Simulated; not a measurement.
Computed results, one entry a study.

```
! title: Simulated STM of puckered SnTe, 2 layers, AB
! method: plane-wave DFT, r2SCAN-D4, built-in PAW; Tersoff-Hamann images (and 1 further level or step)
! program: unnamed code
! settings of one run: cutoff 500 eV, 14×14×1 k-mesh, Fermi-Dirac occupations, smearing width 0.05 eV, surface puckered SnTe, 2 layers, AB, biases (-0.8, -2, -3, 0.8, 2, 3) V, heights (3, 4.5) Å
! cost: 4 runs, 17 min in all on 4 threads of Arm Neoverse V2, shared host (the runs of this entry)
! notes: The program’s warnings: published levels not confirmed and xc potential rough in thin density. Spin-orbit coupling is left out, which matters for the bands of elements this heavy.
! filled states, sample bias -0.8 V, setpoint the mean density at 3 Å: corrugation 1.8 Å, highest over Sn
! filled states, sample bias -0.8 V, setpoint the mean density at 4.5 Å: corrugation 1.1 Å, highest over Sn
! filled states, sample bias -2 V, setpoint the mean density at 3 Å: corrugation 0.97 Å, highest over Sn
! filled states, sample bias -2 V, setpoint the mean density at 4.5 Å: corrugation 0.39 Å, highest over Sn
! filled states, sample bias -3 V, setpoint the mean density at 3 Å: corrugation 0.71 Å, highest over Te
! filled states, sample bias -3 V, setpoint the mean density at 4.5 Å: corrugation 0.33 Å, highest over Te
! empty states, sample bias +0.8 V, setpoint the mean density at 3 Å: corrugation 0.57 Å, highest over Sn
! empty states, sample bias +0.8 V, setpoint the mean density at 4.5 Å: corrugation 0.21 Å, highest over Sn
! empty states, sample bias +2 V, setpoint the mean density at 3 Å: corrugation 0.47 Å, highest over Sn
! empty states, sample bias +2 V, setpoint the mean density at 4.5 Å: corrugation 0.21 Å, highest over Sn
CELL_PARAMETERS angstrom
4.76334 0.00000 0.00000
0.00000 4.46175 0.00000
0.00000 0.00000 26.14586
ATOMIC_POSITIONS crystal
Sn 0.03753 0.00000 0.32510
Te 0.46240 0.50000 0.32598
Te 0.96228 0.00000 0.43529
Sn 0.53779 0.50000 0.43690
Sn 0.03779 0.50000 0.56310
Te 0.46228 0.00000 0.56471
Te 0.96240 0.50000 0.67402
Sn 0.53753 0.00000 0.67490
```

[Logs are printed without paths, hosts, clocks, repeated set-up lines and the standing remarks that a program may print on its own settings, such as how far it seeks lower states.]

[Hosts, paths, dates, database ids (printed as entryN), source tags and the programs' standing remarks are cut or masked in the printed files.]
